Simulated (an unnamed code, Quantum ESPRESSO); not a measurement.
# Biaxial stiffness, residual stress and third-order constant of a 1T-TiSe₂ monolayer from total energies

A TiSe₂ monolayer grown on a substrate with a different lattice constant is strained equally along both in-plane axes. The stiffness gives the stress it must carry, and the third-order constant tells how far a linear law can be trusted. Both are sought here from total energies at four strains, together with the residual stress of the starting cell and a prediction for a fifth run, at 3 % stretch, kept out of the fit.

The cell and atomic heights were relaxed beforehand in a different code. In the strained runs the in-plane lattice is scaled and the heights are held, so the stiffness is a clamped one.

| quantity | symbol | value | unit | origin |
| --- | --- | --- | --- | --- |
| area of the unstrained cell | $A$ | 10.84 | Å² | computed [1] |
| strain step | $h$ | 1.5 | % | setting of the series |
| strain of the outer fitted row | $\epsilon_4$ | −3 | % | setting of the series |
| strain of the withheld run | $\epsilon^*$ | 3 | % | setting of the series |
| energy of the cell at −1.5 % less that at zero strain | $E_-$ | 18.14 | meV | computed [2] |
| energy of the cell at 1.5 % less that at zero strain | $E_+$ | 14.44 | meV | computed [2] |
| energy of the cell at −3 % less that at zero strain | $E_4$ | 71.25 | meV | computed [2] |

[1] Computed: unnamed code, plane-wave DFT, PBE, unnamed-code PAW.

[2] Computed: Quantum ESPRESSO 7.5, plane-wave DFT, PBE, GBRV ultrasoft pseudopotentials.

Constants: $e$ = 1.6022×10⁻¹⁹ C.

## Student's solution (contains an error)

Near the unstrained cell $\Delta E=a\varepsilon+b\varepsilon^2$. I divide by the strain, $Y=\Delta E/\varepsilon$, and take the slope between the two inner rows:

$$Y_-=\frac{18.14}{-1.500}=-12.09\ \text{meV per \%},\qquad Y_+=\frac{14.44}{1.500}=9.627\ \text{meV per \%}$$

$$b=\frac{9.627-(-12.09)}{2\times1.500}=7.239\ \text{meV per \%}^2$$

The elastic energy of a spring is $\tfrac12K\varepsilon^2$ per area, so $K=2b/A$:

$$K=\frac{2\times7.239\times10^{-3}\times10^{4}}{10.84}\times1.6022\times10^{-19}\times10^{20}=214.0\ \text{N/m}$$

## Two strained axes, not one spring

The tutor accepts $Y_-$, $Y_+$ and $b$. The error is the factor ½ in the energy. For equal strains along both axes,

$$u=\tfrac12C_{11}\varepsilon^2+C_{12}\varepsilon^2+\tfrac12C_{22}\varepsilon^2=K\varepsilon^2,\qquad K=C_{11}+C_{12},$$

because $C_{22}=C_{11}$ in a hexagonal sheet. The student's figure is the second derivative of $u$, which is $2K$.

Putting the result back into $\tfrac12K\varepsilon^2$ would not have exposed this, since the same wrong factor returns the right energy. A limiting case does. With $C_{12}=0$ the axes are two independent springs storing $2\times\tfrac12C_{11}\varepsilon^2$, so $K$ must equal $C_{11}$; the student's rule gives twice that. The correct step is $K=b/A$:

$$K=\frac{7.239\times10^{-3}\times10^{4}}{10.84}\times1.6022\times10^{-19}\times10^{20}=107.0\ \text{N/m}$$

The factors convert meV to eV, %⁻² to pure strain, eV to joules and Å⁻² to m⁻². A value in GPa would need a layer thickness, which is a convention.

## Softening under stretch

The energy is now carried to third order, $\Delta E=a\varepsilon+b\varepsilon^2+c\varepsilon^3$, so that $Y=a+b\varepsilon+c\varepsilon^2$. The inner rows still give $b$ as the slope; their mean is

$$a_2=a+ch^2=\frac{9.627+(-12.09)}{2}=-1.231\ \text{meV per \%}$$

The outer row supplies $c$:

$$Y_4=\frac{71.25}{-3.000}=-23.75\ \text{meV per \%}$$

$$c=\frac{Y_4-a_2-b\varepsilon_4}{\varepsilon_4^2-h^2}=\frac{-23.75+1.231+7.239\times3.000}{3.000^2-1.500^2}=\frac{-0.802}{6.750}=-0.119\ \text{meV per \%}^3$$

The numerator is a small remainder of two terms near 22, so $c$ is far less secure than $b$. In pure strain,

$$\frac{100c}{b}=\frac{100\times(-0.119)}{7.239}=-1.64$$

Apart from the linear term, the energy is therefore $AK\varepsilon^2(1-1.64\,\varepsilon)$. The third-order constant, as the coefficient of $\varepsilon^3$ in $u$, is $-1.64K$, roughly −180 N/m. It combines the third-order elastic constants with the difference between linear and finite strain.

## Residual stress

$$a=a_2-ch^2=-1.231+0.119\times1.500^2=-0.9633\ \text{meV per \%}$$

$$\varepsilon_0=-\frac{a}{2b}=\frac{0.9633}{2\times7.239}=0.067\ \%$$

Equal stress $\sigma$ on both axes does work $2\sigma\,d\varepsilon$ per area, so $\sigma=a/2A=-K\varepsilon_0$, roughly −0.07 N/m. The cell is slightly compressed and would expand. Roughly half of this stress was left over when the relaxation stopped, judging by that run's own loosely converged stress; the rest comes with the change of code and atomic potentials. Neither part is a property of TiSe₂.

## The withheld strain

The parabola through the three middle rows gives

$$E^*_2=-1.231\times3.000+7.239\times3.000^2=61.46\ \text{meV}$$

and the cubic law gives

$$E^*_3=-0.9633\times3.000+7.239\times3.000^2-0.119\times3.000^3=59.05\ \text{meV}$$

| step | symbol | value | unit |
| --- | --- | --- | --- |
| Y at −h | $Y_-$ | −12.09 | meV per % |
| Y at +h | $Y_+$ | 9.627 | meV per % |
| Y at the outer row | $Y_4$ | −23.75 | meV per % |
| harmonic coefficient | $b$ | 7.239 | meV per %² |
| linear coefficient of the parabola through the three middle rows | $a_2$ | −1.231 | meV per % |
| cubic coefficient | $c$ | −0.119 | meV per %³ |
| linear coefficient with the cubic term | $a$ | −0.9633 | meV per % |
| biaxial stiffness | $K$ | 107.0 | N/m |
| strain of least energy | $\epsilon_0$ | 0.067 | % |
| third-order constant over the stiffness | $100c/b$ | −1.64 | – |
| predicted energy, parabola | $E^*_{2}$ | 61.46 | meV |
| predicted energy, cubic | $E^*_{3}$ | 59.05 | meV |

| quantity | this estimate | held against | unit | estimate less reference |
| --- | --- | --- | --- | --- |
| energy at 3 %, cubic law | 59.05 | 59.80 (a) | meV | −0.75 (−1.3 %) |
| energy at 3 %, parabola | 61.46 | 59.80 (a) | meV | +1.7 (+2.8 %) |
| stiffness, against a parabola fitted to five strains at another level | 107.0 | 100.9 (b) | N/m | +6.1 (+6.0 %) |

(a) Full calculation of the withheld strain, by Quantum ESPRESSO 7.5, plane-wave DFT, PBE, GBRV ultrasoft pseudopotentials.

(b) Full calculation: Quantum ESPRESSO 7.5, plane-wave DFT, PBEsol, GBRV ultrasoft pseudopotentials.

## What the 3 % run tests

The references are computed energies, not measurements. The parabola lies 1.7 meV too high, as a negative cubic term demands on the stretched side. The cubic law lies 0.75 meV too low.

That smaller miss doesn't confirm $c$. In the cubic law the odd terms cancel between opposite strains, so $E(2h)+E(-2h)=8bh^2$ and $E_++E_-=2bh^2$. The prediction is therefore

$$E^*_3=4(E_++E_-)-E_4,$$

apart from rounding, whatever the value of $c$. The run tests whether the even part of the energy is harmonic.

A quartic term $d\varepsilon^4$ adds $32dh^4$ to the outer pair but only $8dh^4$ to four times the inner pair, so the law misses by $-24dh^4$. The sign found means a positive $d$. The same term shifts the numerator of $c$ by $-6dh^3$, and hence $c$ by $-2dh$, about −0.02 meV per %³ here. Corrected for this, $c$ is nearer −0.10 meV per %³ and the ratio $100c/b$ nearer −1.4. The stiffness changes by only a few tenths of a per cent.

This reading assumes smooth energies. The zero-strain energy enters the miss six times, so an error of about 0.1 meV in that one run would produce most of it. The quartic term is thus argued, not shown.

## The stiffness at another level

The PBEsol value is 6.1 N/m lower. A positive quartic term would raise a five-point parabola, so it can't explain the gap. The shared cell can. The full calculation shows that the PBEsol energy, with the same heights, is lowest near −2 % strain, so its layer is stretched by about 2 % in this cell. Since half the second derivative of the energy is $b+3c\varepsilon$, such a stretch lowers the stiffness by roughly 8 to 10 %, more than the whole gap. The lower value therefore reflects where on the energy curve the stiffness is taken, not weaker bonds in PBEsol.

## What this says of TiSe₂

Under clamped biaxial strain the Ti–Se network is nearly harmonic up to 3 %, with bonds that soften when stretched and stiffen when compressed. The cubic correction there is roughly 4 to 5 % of the harmonic energy, and the even part departs from a parabola by less than 1 %.

A free sheet is softer. The Ti–Se bonds are inclined to the plane, so under tension the layer can thin and let them tilt instead of stretching. Runs with held heights can't say by how much this lowers the stiffness. TiSe₂ also has a soft mode leading to a charge-density wave with a doubled in-plane period. A cell with one formula unit excludes that distortion, so these constants describe the undistorted 1T sheet.

Wall times in the study that this comes from, which may hold more runs than are used here (TiSe2, k-mesh 12×12×1), on shared hosts:

| program | run | level | atoms | cutoff | hardware | wall time |
| --- | --- | --- | --- | --- | --- | --- |
| unnamed code | cell relaxation | PBE | 3 | 420 eV | 2 threads of Arm Neoverse V2 | 18 s |
